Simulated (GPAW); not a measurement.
## How the smearing moves the magnetism of 1 ML V on Ta(110), 1 substrate layers

Wanted: the cheapest choice of the smearing that holds the magnetic results of 1 ML V on Ta(110), 1 substrate layers.

Main program and level: GPAW 26.7.0; PBE; plane waves with GPAW's PAW setups, scalar-relativistic.

## 1. Starting point

The cell holds 2 atoms: 1 Ta and 1 V. Its edges and angles: a = 2.860 Å, b = 2.860 Å, c = 16.224 Å, α = 90.0°, β = 90.0°, γ = 109.5°. pseudomorphic film on the substrate's lattice, hard-sphere layer spacings, unrelaxed, 14 A of vacuum. Vacuum lies along c.

## 2. Rung 1 (width 0.4 eV), start ferro +

A wide smearing converges easily but acts like a high temperature on the moments; each rung narrows it.

Contents of order1.py:

```python
import json
import numpy as np
from ase import Atoms
from ase.parallel import paropen, parprint
from gpaw import GPAW

atoms = Atoms(['Ta', 'V'],
    cell=[[1.65128, -2.335263, 0.0],
         [1.65128, 2.335263, 0.0],
         [0.0, 0.0, 16.224062]],
    scaled_positions=[[0.0, 0.0, 0.431458],
         [0.5, 0.5, 0.568542]],
    pbc=True,
    magmoms=[0.0, 1.5])
atoms.calc = GPAW(mode={'name': 'pw', 'ecut': 550},
    xc='PBE',
    kpts={'size': (10, 10, 1), 'gamma': True},
    occupations={'name': 'fermi-dirac', 'width': 0.4},
    convergence={'density': 1e-05, 'energy': 1e-05},
    maxiter=200,
    symmetry={'tolerance': 1e-4},
    txt='order1.txt')
e = atoms.get_potential_energy(force_consistent=True)
res = {'free_energy': e, 'energy_sigma0': atoms.get_potential_energy(), 'fermi_energy': atoms.calc.get_fermi_level()}
res['moments'] = atoms.get_magnetic_moments().tolist()
res['total'] = atoms.get_magnetic_moment()
parprint('site moments (muB):', np.round(res['moments'], 3))
parprint(f"total moment: {res['total']:.3f} muB")
parprint(f'free energy: {e:.6f} eV')
atoms.calc.write('order1.gpw')
with paropen('results.json', 'w') as f:
    json.dump(res, f)
```

On the command line:

```console
$ OMP_NUM_THREADS=1 mpirun -n 4 gpaw python order1.py > order1.log
```

The program printed:

```text
site moments (muB): [-0.  0.]
total moment: 0.000 muB
free energy: -16.712426 eV

--- order1.txt ---
Input parameters:
  mode=PW(ecut=550),
  convergence={'density': 1e-05, 'energy': 1e-05},
  kpts=MonkhorstPack(size=(10, 10, 1), gamma=True),
  maxiter=200,
  occupations=Occupations(name='fermi-dirac', width=0.4),
  symmetry=Symmetry(tolerance=0.0001),
  xc=XC(name='PBE')

Diagonalizing LCAO Hamiltonian
Converting LCAO to pw mode

           V

       Ta

Atoms  # Å, Bohr magnetons
|   | symbol |        x |        y |        z |    initial magnetic moments |
|---|--------|----------|----------|----------|-----------------------------|
| 0 |     Ta | 0.000000 | 0.000000 | 7.000001 | ( 0.0000,  0.0000,  0.0000) |
| 1 |      V | 1.651280 | 0.000000 | 9.224061 | ( 0.0000,  0.0000,  1.5000) |

Unit cell  # Å
| periodic |        x |         y |         z |   lengths |     angles |
|----------|----------|-----------|-----------|-----------|------------|
|      yes | 1.651280 | -2.335263 |  0.000000 |  2.860101 |  90.000000 |
|      yes | 1.651280 |  2.335263 |  0.000000 |  2.860101 |  90.000000 |
|      yes | 0.000000 |  0.000000 | 16.224062 | 16.224062 | 109.471231 |

Number of symmetries: 4

BZ-sampling:
  Number of BZ points: 100
  Number of IBZ points: 31

  Monkhorst-Pack size: [10, 10, 1]
  Monkhorst-Pack shift: [0.05, 0.05, 0.0]

Plane wave coefficients: 3713
Cutoff: 550.0 eV

Spin-components: 2 (collinear spins)
Bands:           21
Projectors:      12
Spin-degeneracy: 1
Datatype:        complex128

Parallelization:
  kpt:    4
  domain: 1
  band:   1

Density:
  Valence electrons: 26.0
  Components: 2
  Grid points: [16 16 90]
  Charge: 0.0  # |e|

Potential:
  Grid points: [16 16 90]

[... setups left out ...]
Reference energy: -449992.936963  # eV

eigensolver:
  PPCG
  Converge bands: occupied
  niter=2

density mixing:
  MSR1-Mixer
  Pratt-step length: 0.05
  Maximum mixing coefficient: 0.75
  Old densities: 10
  SVD Regularization: 0.005
  Good broyden scale: 1.0
  Trust region scale: 1.0
  Backstep threshold: 4.0
  History deletion threshold: 6.0
  Fourier metric: weight=20.0, sigma=0.015

occupation numbers:
  Fermi-Dirac:
    width: 0.4000  # eV

poisson solver:
  ecut: 4400.0  # eV

xc functional:
  name: PBE with 2 nearest neighbor stencil

convergence criteria:
- Maximum integral of absolute [dens]ity change: 1e-05 electrons / valence electron
- Maximum [total energy] change in last 3 cyles: 1e-05 eV / valence electron
- Maximum integral of absolute [eigenst]ate change: 4e-08 eV^2 / valence electron
maximum number of iterations: 200

SCF iterations
|iter     |      energy | eigst |  dens |  magmom |
|---------|-------------|-------|-------|---------|
|iter:   1|       0s |  -17.061558 | +0.36 |       |  +1.5037|
|iter:   2|       1s |  -16.641843 | -1.07 | -0.96 |  +1.4855|
|iter:   3|       3s |  -16.252753 | -1.67 | -1.01 |  +1.4610|
|iter:   4|       4s |  -15.831196 | -1.24 | -1.12 |  +1.3974|
|iter:   5|       5s |  -15.734925 | -1.80 | -1.29 |  +1.3203|
|iter:   6|       6s |  -15.712601 | -2.03 | -1.45 |  +1.2001|
|iter:   7|       7s |  -15.722697 | -2.80 | -1.70 |  +1.1019|
|iter:   8|       8s |  -15.748506 | -2.80 | -1.88 |  +0.9553|
|iter:   9|       9s |  -15.738325 | -2.85 | -1.86 |  +0.8330|
|iter:  10|      11s |  -15.740262 | -3.27 | -2.09 |  +0.6629|
|iter:  11|      12s |  -15.738761 | -3.52 | -2.25 |  +0.4950|
|iter:  12|      13s |  -15.739626 | -3.43 | -2.38 |  +0.3229|
|iter:  13|      14s |  -15.738236 | -3.90 | -2.51 |  +0.2371|
|iter:  14|      15s |  -15.738389 | -3.67 | -2.72 |  +0.1208|
|iter:  15|      16s |  -15.738549 | -3.80 | -3.02 |  +0.0243|
|iter:  16|      17s |  -15.738554c| -5.09 | -3.49 |  +0.0101|
|iter:  17|      19s |  -15.738625c| -5.61 | -3.79 |  +0.0007|
|iter:  18|      20s |  -15.738594c| -6.28 | -4.09 |  +0.0001|
|iter:  19|      21s |  -15.738598c| -6.89 | -4.67 |  -0.0002|
|iter:  20|      22s |  -15.738597c| -7.48c| -5.11c|  +0.0000|

Converged in 20 steps
Energy contributions relative to reference atoms: (reference = -449992.936963)

Energy contributions:
  Kinetic:         -10.867736
  Coulomb:           7.938168
  Zero:             -0.152553
  External:          0.000000
  Xc:              -11.682648
  Entropy:          -1.947658
  Spinorbit:         0.000000
  ----------------------------
  Free energy:     -16.712426
  Extrapolated:    -15.738597

dipole moment: (-11.870737, 0.000000, 0.026543)  # |e|*Ang

Total magnetic moment: (0.000000, 0.000000, 0.000027)

Local magnetic moments
|        x |        y |         z |
|----------|----------|-----------|
| 0.000000 | 0.000000 | -0.000014 |  # Ta   0
| 0.000000 | 0.000000 |  0.000023 |  # V    1

Fermi level: -0.316
Eigenvalues  # (at kpt = [0.000, 0.000, 0.000])
| band index |      eig [eV] | occ [0-1] |      eig [eV] | occ [0-1] |
|------------|---------------|-----------|---------------|-----------|
|          0 |       -67.912 |     1.000 |       -67.912 |     1.000 |
|        ... |               |           |               |           |
|          6 |       -34.210 |     1.000 |       -34.210 |     1.000 |
|          7 |       -34.029 |     1.000 |       -34.029 |     1.000 |
|          8 |        -6.618 |     1.000 |        -6.618 |     1.000 |
|          9 |        -4.073 |     1.000 |        -4.073 |     1.000 |
|         10 |        -1.462 |     0.946 |        -1.462 |     0.946 |
|         11 |        -0.843 |     0.789 |        -0.843 |     0.789 |
|         12 |        -0.416 |     0.563 |        -0.416 |     0.563 |
|         13 |        -0.323 |     0.505 |        -0.324 |     0.505 |
|         14 |         0.421 |     0.137 |         0.421 |     0.137 |
|         15 |         0.472 |     0.122 |         0.472 |     0.122 |
|         16 |         1.136 |     0.026 |         1.136 |     0.026 |
|         17 |         1.226 |     0.021 |         1.227 |     0.021 |
|         18 |         2.898 |     0.000 |         2.898 |     0.000 |
|         19 |         3.616 |     0.000 |         3.616 |     0.000 |
|         20 |         3.695 |     0.000 |         3.695 |     0.000 |

No gap
No difference between direct/indirect transitions
```

It took 27 s on 4 MPI ranks of Intel Xeon Platinum 8488C (Sapphire Rapids), shared host; peak memory 0.95 GiB; 1.8 min of CPU time.

Read from the output:

```
final state : non-magnetic
```

After 20 cycles the seed has died away: no moment is left.

## 3. Rung 1 (width 0.4 eV), start antiferro q=(1/2,1/2,0) +-

The second start gives the energy difference between the two end states, the quantity that is followed up the ladder. Its q is in fractions of the reciprocal vectors of the first run's cell.

Contents of order2.py:

```python
import json
import numpy as np
from ase import Atoms
from ase.parallel import paropen, parprint
from gpaw import GPAW

atoms = Atoms(['Ta', 'Ta', 'V', 'V'],
    cell=[[3.30256, -4.670526, 0.0],
         [3.30256, 0.0, 0.0],
         [0.0, 0.0, 16.224062]],
    scaled_positions=[[0.0, 0.0, 0.431458],
         [0.5, 0.0, 0.431458],
         [0.0, 0.5, 0.568542],
         [0.5, 0.5, 0.568542]],
    pbc=True,
    magmoms=[0.0, 0.0, 1.5, -1.5])
atoms.calc = GPAW(mode={'name': 'pw', 'ecut': 550},
    xc='PBE',
    kpts={'size': (5, 10, 1), 'gamma': True},
    occupations={'name': 'fermi-dirac', 'width': 0.4},
    convergence={'density': 1e-05, 'energy': 1e-05},
    maxiter=200,
    symmetry={'tolerance': 1e-4},
    txt='order2.txt')
e = atoms.get_potential_energy(force_consistent=True)
res = {'free_energy': e, 'energy_sigma0': atoms.get_potential_energy(), 'fermi_energy': atoms.calc.get_fermi_level()}
res['moments'] = atoms.get_magnetic_moments().tolist()
res['total'] = atoms.get_magnetic_moment()
parprint('site moments (muB):', np.round(res['moments'], 3))
parprint(f"total moment: {res['total']:.3f} muB")
parprint(f'free energy: {e:.6f} eV')
atoms.calc.write('order2.gpw')
with paropen('results.json', 'w') as f:
    json.dump(res, f)
```

On the command line:

```console
$ OMP_NUM_THREADS=1 mpirun -n 4 gpaw python order2.py > order2.log
```

The program printed:

```text
site moments (muB): [-0. -0.  0. -0.]
total moment: 0.000 muB
free energy: -33.424335 eV

--- order2.txt ---
Input parameters:
  mode=PW(ecut=550),
  convergence={'density': 1e-05, 'energy': 1e-05},
  kpts=MonkhorstPack(size=(5, 10, 1), gamma=True),
  maxiter=200,
  occupations=Occupations(name='fermi-dirac', width=0.4),
  symmetry=Symmetry(tolerance=0.0001),
  xc=XC(name='PBE')

Diagonalizing LCAO Hamiltonian
Converting LCAO to pw mode

             V
               V

         Ta
           Ta

Atoms  # Å, Bohr magnetons
|   | symbol |        x |         y |        z |    initial magnetic moments |
|---|--------|----------|-----------|----------|-----------------------------|
| 0 |     Ta | 0.000000 |  0.000000 | 7.000001 | ( 0.0000,  0.0000,  0.0000) |
| 1 |     Ta | 1.651280 | -2.335263 | 7.000001 | ( 0.0000,  0.0000,  0.0000) |
| 2 |      V | 1.651280 |  0.000000 | 9.224061 | ( 0.0000,  0.0000,  1.5000) |
| 3 |      V | 3.302560 | -2.335263 | 9.224061 | ( 0.0000,  0.0000, -1.5000) |

Number of symmetries: 2

BZ-sampling:
  Number of BZ points: 50
  Number of IBZ points: 26

  Monkhorst-Pack size: [5, 10, 1]
  Monkhorst-Pack shift: [0.0, 0.05, 0.0]

Plane wave coefficients: 7362
Cutoff: 550.0 eV

Spin-components: 2 (collinear spins)
Bands:           36
Projectors:      24
Spin-degeneracy: 1
Datatype:        complex128

Parallelization:
  kpt:    4
  domain: 1
  band:   1

Density:
  Valence electrons: 52.0
  Components: 2
  Grid points: [32 18 90]
  Charge: 0.0  # |e|

Potential:
  Grid points: [32 18 90]

[... setups left out ...]
Reference energy: -899985.873926  # eV

convergence criteria:
[...]
|iter:  53|     215s |  -31.478945c| -7.40c| -5.03c|  +0.0002|

Converged in 53 steps
Energy contributions relative to reference atoms: (reference = -899985.873926)

Energy contributions:
  Kinetic:         -21.755068
  Coulomb:          15.890188
  Zero:             -0.304934
  External:          0.000000
  Xc:              -23.363741
  Entropy:          -3.890780
  Spinorbit:         0.000000
  ----------------------------
  Free energy:     -33.424335
  Extrapolated:    -31.478945

dipole moment: (-43.539310, 27.998256, 0.053106)  # |e|*Ang

Total magnetic moment: (0.000000, 0.000000, 0.000242)

Local magnetic moments
|        x |        y |         z |
|----------|----------|-----------|
| 0.000000 | 0.000000 | -0.000006 |  # Ta   0
| 0.000000 | 0.000000 | -0.000012 |  # Ta   1
| 0.000000 | 0.000000 |  0.000384 |  # V    2
| 0.000000 | 0.000000 | -0.000174 |  # V    3

Fermi level: -0.315
Eigenvalues  # (at kpt = [0.000, 0.000, 0.000])
| band index |      eig [eV] | occ [0-1] |      eig [eV] | occ [0-1] |
|------------|---------------|-----------|---------------|-----------|
|          0 |       -67.912 |     1.000 |       -67.912 |     1.000 |
|        ... |               |           |               |           |
|         18 |        -3.699 |     1.000 |        -3.699 |     1.000 |
|         19 |        -2.720 |     0.998 |        -2.720 |     0.998 |
|         20 |        -2.361 |     0.994 |        -2.361 |     0.994 |
|         21 |        -1.462 |     0.946 |        -1.462 |     0.946 |
[...]
|         31 |         1.226 |     0.021 |         1.227 |     0.021 |
|         32 |         2.055 |     0.003 |         2.055 |     0.003 |
|         33 |         2.157 |     0.002 |         2.157 |     0.002 |
|        ... |               |           |               |           |
|         35 |         2.302 |     0.001 |         2.302 |     0.001 |

No gap
No difference between direct/indirect transitions
```

Elapsed: 3.8 min, on 4 MPI ranks; peak memory 1.4 GiB.

Spin moment in the augmentation sphere by atom:

```
atom  spin moment in the augmentation sphere (μB)
 Ta1                                       0.0000
 Ta2                                       0.0000
  V3                                       0.0004
  V4                                      -0.0002
```

Read from the output:

```
final state : non-magnetic
```

This start lies +0.3 meV a seeded atom from the first; its moments have collapsed.

## 4. Rung 2 (width 0.2 eV), start ferro +

order1.py is the script of step 2 with these lines changed:

```diff
@@ -17,3 +17,3 @@
     kpts={'size': (10, 10, 1), 'gamma': True},
-    occupations={'name': 'fermi-dirac', 'width': 0.4},
+    occupations={'name': 'fermi-dirac', 'width': 0.2},
     convergence={'density': 1e-05, 'energy': 1e-05},
```

On the command line:

```console
$ OMP_NUM_THREADS=1 mpirun -n 4 gpaw python order1.py > order1.log
```

The program printed:

```text
site moments (muB): [-0.057  0.791]
total moment: 0.977 muB
free energy: -15.958141 eV

--- order1.txt ---
Input parameters:
  mode=PW(ecut=550),
  convergence={'density': 1e-05, 'energy': 1e-05},
  kpts=MonkhorstPack(size=(10, 10, 1), gamma=True),
  maxiter=200,
  occupations=Occupations(name='fermi-dirac', width=0.2),
  symmetry=Symmetry(tolerance=0.0001),
  xc=XC(name='PBE')

Diagonalizing LCAO Hamiltonian
[...]
|          7 |       -33.949 |     1.000 |       -33.974 |     1.000 |
|          8 |        -6.566 |     1.000 |        -6.514 |     1.000 |
[...]
|         17 |         0.931 |     0.002 |         1.636 |     0.000 |
|         18 |         2.991 |     0.000 |         2.959 |     0.000 |
|         19 |         3.625 |     0.000 |         3.746 |     0.000 |
|         20 |         3.799 |     0.000 |         3.758 |     0.000 |

No gap
No difference between direct/indirect transitions

[key lines of the parts left out:]
Free energy:     -15.958141
Converged in 21 steps
dipole moment: (-11.873691, 0.000000, 0.039876)  # |e|*Ang
Fermi level: -0.286
```

Run time: 28 s. Hardware: 4 MPI ranks; peak memory 0.95 GiB; 1.9 min of CPU time.

Read from the output:

```yaml
magnetization: 0.9766 μB
final_state: ferromagnetic
largest_moment: 0.7913 μB
```

The largest moment moves by +0.79 μB from rung 1, at 1.0 times its CPU time.

## 5. Rung 2 (width 0.2 eV), start antiferro q=(1/2,1/2,0) +-

order2.py is the script of step 3 with these lines changed:

```diff
@@ -19,3 +19,3 @@
     kpts={'size': (5, 10, 1), 'gamma': True},
-    occupations={'name': 'fermi-dirac', 'width': 0.4},
+    occupations={'name': 'fermi-dirac', 'width': 0.2},
     convergence={'density': 1e-05, 'energy': 1e-05},
```

On the command line:

```console
$ OMP_NUM_THREADS=1 mpirun -n 4 gpaw python order2.py > order2.log
```

The program printed:

```text
site moments (muB): [-0.036  0.036  1.057 -1.057]
total moment: -0.000 muB
free energy: -31.929777 eV

--- order2.txt ---
Input parameters:
  mode=PW(ecut=550),
  convergence={'density': 1e-05, 'energy': 1e-05},
  kpts=MonkhorstPack(size=(5, 10, 1), gamma=True),
  maxiter=200,
  occupations=Occupations(name='fermi-dirac', width=0.2),
  symmetry=Symmetry(tolerance=0.0001),
  xc=XC(name='PBE')

[...]
|         21 |        -1.419 |     0.996 |        -1.419 |     0.996 |
[...]
|         31 |         1.402 |     0.000 |         1.402 |     0.000 |
|         32 |         2.104 |     0.000 |         2.104 |     0.000 |
|         33 |         2.264 |     0.000 |         2.264 |     0.000 |
|        ... |               |           |               |           |
|         35 |         2.412 |     0.000 |         2.412 |     0.000 |

No gap
No difference between direct/indirect transitions

[key lines of the parts left out:]
Free energy:     -31.929777
Converged in 29 steps
dipole moment: (-43.542163, 27.995216, 0.073202)  # |e|*Ang
Fermi level: -0.324
```

The job ended after 1.9 min (4 MPI ranks; peak memory 1.5 GiB; 7.7 min of CPU time).

This step gave:

```yaml
magnetization: 0 μB
final_state: antiferromagnetic
largest_moment: 1.057 μB
```

This start lies -6.7 meV a seeded atom from the first, a change of -7.0 meV since rung 1; its largest moment is 1.06 μB.

## 6. Rung 3 (width 0.1 eV), start ferro +

order1.py is the script of step 4 with these lines changed:

```diff
@@ -17,3 +17,3 @@
     kpts={'size': (10, 10, 1), 'gamma': True},
-    occupations={'name': 'fermi-dirac', 'width': 0.2},
+    occupations={'name': 'fermi-dirac', 'width': 0.1},
     convergence={'density': 1e-05, 'energy': 1e-05},
```

On the command line:

```console
$ OMP_NUM_THREADS=1 mpirun -n 4 gpaw python order1.py > order1.log
```

The program printed:

```text
site moments (muB): [-0.08   1.151]
total moment: 1.429 muB
free energy: -15.784029 eV

--- order1.txt ---
Input parameters:
  mode=PW(ecut=550),
  convergence={'density': 1e-05, 'energy': 1e-05},
  kpts=MonkhorstPack(size=(10, 10, 1), gamma=True),
  maxiter=200,
  occupations=Occupations(name='fermi-dirac', width=0.1),
  symmetry=Symmetry(tolerance=0.0001),
  xc=XC(name='PBE')

Diagonalizing LCAO Hamiltonian
[...]
|          7 |       -33.870 |     1.000 |       -33.900 |     1.000 |
|          8 |        -6.519 |     1.000 |        -6.435 |     1.000 |
[...]
|         17 |         0.871 |     0.000 |         1.866 |     0.000 |
|         18 |         3.073 |     0.000 |         3.027 |     0.000 |
|         19 |         3.686 |     0.000 |         3.818 |     0.000 |
|         20 |         3.720 |     0.000 |         3.871 |     0.000 |

No gap
No difference between direct/indirect transitions

[key lines of the parts left out:]
Free energy:     -15.784029
Converged in 20 steps
dipole moment: (-11.874357, -0.000000, 0.057683)  # |e|*Ang
Fermi level: -0.198
```

The job ended after 25 s (4 MPI ranks; peak memory 0.95 GiB; 99 s of CPU time).

Read from the output:

```yaml
magnetization: 1.429 μB
final_state: ferromagnetic
largest_moment: 1.151 μB
```

The largest moment moves by +0.36 μB from rung 2, at 0.88 times its CPU time.

## 7. Rung 3 (width 0.1 eV), start antiferro q=(1/2,1/2,0) +-

order2.py is the script of step 5 with these lines changed:

```diff
@@ -19,3 +19,3 @@
     kpts={'size': (5, 10, 1), 'gamma': True},
-    occupations={'name': 'fermi-dirac', 'width': 0.2},
+    occupations={'name': 'fermi-dirac', 'width': 0.1},
     convergence={'density': 1e-05, 'energy': 1e-05},
```

On the command line:

```console
$ OMP_NUM_THREADS=1 mpirun -n 4 gpaw python order2.py > order2.log
```

The program printed:

```text
site moments (muB): [-0.041  0.041  1.183 -1.183]
total moment: -0.000 muB
free energy: -31.532436 eV

--- order2.txt ---
Input parameters:
  mode=PW(ecut=550),
  convergence={'density': 1e-05, 'energy': 1e-05},
  kpts=MonkhorstPack(size=(5, 10, 1), gamma=True),
  maxiter=200,
  occupations=Occupations(name='fermi-dirac', width=0.1),
  symmetry=Symmetry(tolerance=0.0001),
  xc=XC(name='PBE')

[...]
|         21 |        -1.412 |     1.000 |        -1.412 |     1.000 |
[...]
|         31 |         1.426 |     0.000 |         1.426 |     0.000 |
|         32 |         2.108 |     0.000 |         2.108 |     0.000 |
|         33 |         2.292 |     0.000 |         2.292 |     0.000 |
|        ... |               |           |               |           |
|         35 |         2.484 |     0.000 |         2.484 |     0.000 |

No gap
No difference between direct/indirect transitions

[key lines of the parts left out:]
Free energy:     -31.532436
Converged in 23 steps
dipole moment: (-43.540942, 27.991772, 0.080201)  # |e|*Ang
Fermi level: -0.341
```

Elapsed: 92 s, on 4 MPI ranks; peak memory 1.5 GiB; 6.1 min of CPU time.

Read from the output:

```
magnetization  : 0 μB
final state    : antiferromagnetic
largest moment : 1.183 μB
```

This start lies +17.8 meV a seeded atom from the first, a change of +24.6 meV since rung 2; its largest moment is 1.18 μB.

(Continued in part 2 of 2.)

[Logs and program files are shortened in this print: banners, set-up blocks, solver, clock and traceback lines can be left out without a mark of their own.]

[Logs are printed without paths, hosts, clocks, repeated set-up lines and the standing remarks that a program may print on its own settings, such as how far it seeks lower states.]

[Hosts, paths, dates, database ids (printed as entryN), source tags and the programs' standing remarks are cut or masked in the printed files.]

[Where a cell is said to come from a database of computed structures, the database is the Materials Project.]
